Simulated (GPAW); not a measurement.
# Calculated records

```xyz
3
Lattice="4.189 0.000 0.000 -2.095 3.628 0.000 0.000 0.000 19.520" Properties=species:S:1:pos:R:3 subject="STM contrast on 1T-BiSI monolayer" method="GPAW, PAW setups; slab in vacuum (and 1 further level or step)" program="GPAW 26.7.0" settings_of_one_run="mode pw, cutoff 400 eV, PBE, k mesh (9, 9), fermi-dirac smearing, smearing width 0.05 eV, nbands 160, dipole on, probe 5.8 Å, height 4 Å, vac 8 Å, STM (-1.5, 2) V" cost="3 runs, 5.3 min in all on 1 thread of AMD EPYC 7R13 (Zen 3), shared host (the runs of this entry)" notes="The levels nearest the Fermi level on the mesh lie 1.93 eV apart, so the slab is gapped there: the smearing puts the Fermi level inside the gap, and from either face the ionisation energy is the work function plus 1.0 eV. Both are Kohn-Sham levels on the mesh, and semilocal gaps are too small, so the affinity tends to come out too large and the ionisation energy too small. The images are of Tersoff-Hamann type: an s-wave tip, no tip-sample forces, heights closer than in a microscope. The relaxation of atoms and cell ran in a fully periodic cell without the dipole layer, so the atoms of this polar layer felt a small spurious field. The layer’s cell and atoms come from the relaxation; spin-orbit coupling and temperature are left out." work_function_upper_and_lower_face_fermi_level_placed_in_the_gap_by_the_smearing="5.524 and 5.109 eV" ionisation_energy_from_the_upper_face_highest_filled_level_on_the_mesh="6.54 eV" electron_affinity_from_the_upper_face_lowest_empty_kohn_sham_level_on_the_mesh="4.61 eV" dipole_along_the_normal="-0.0347 e Å" corrugation_at_minus_1p5_v="0.391 Å" corrugation_at_2_v="0.214 Å"
I     2.095    1.209    8.000
Bi    0.000    0.000   10.185
S     0.000    2.419   11.520
```

[Logs are printed without paths, hosts, clocks, repeated set-up lines and the standing remarks that a program may print on its own settings, such as how far it seeks lower states.]

[Hosts, paths, dates, database ids (printed as entryN), source tags and the programs' standing remarks are cut or masked in the printed files.]
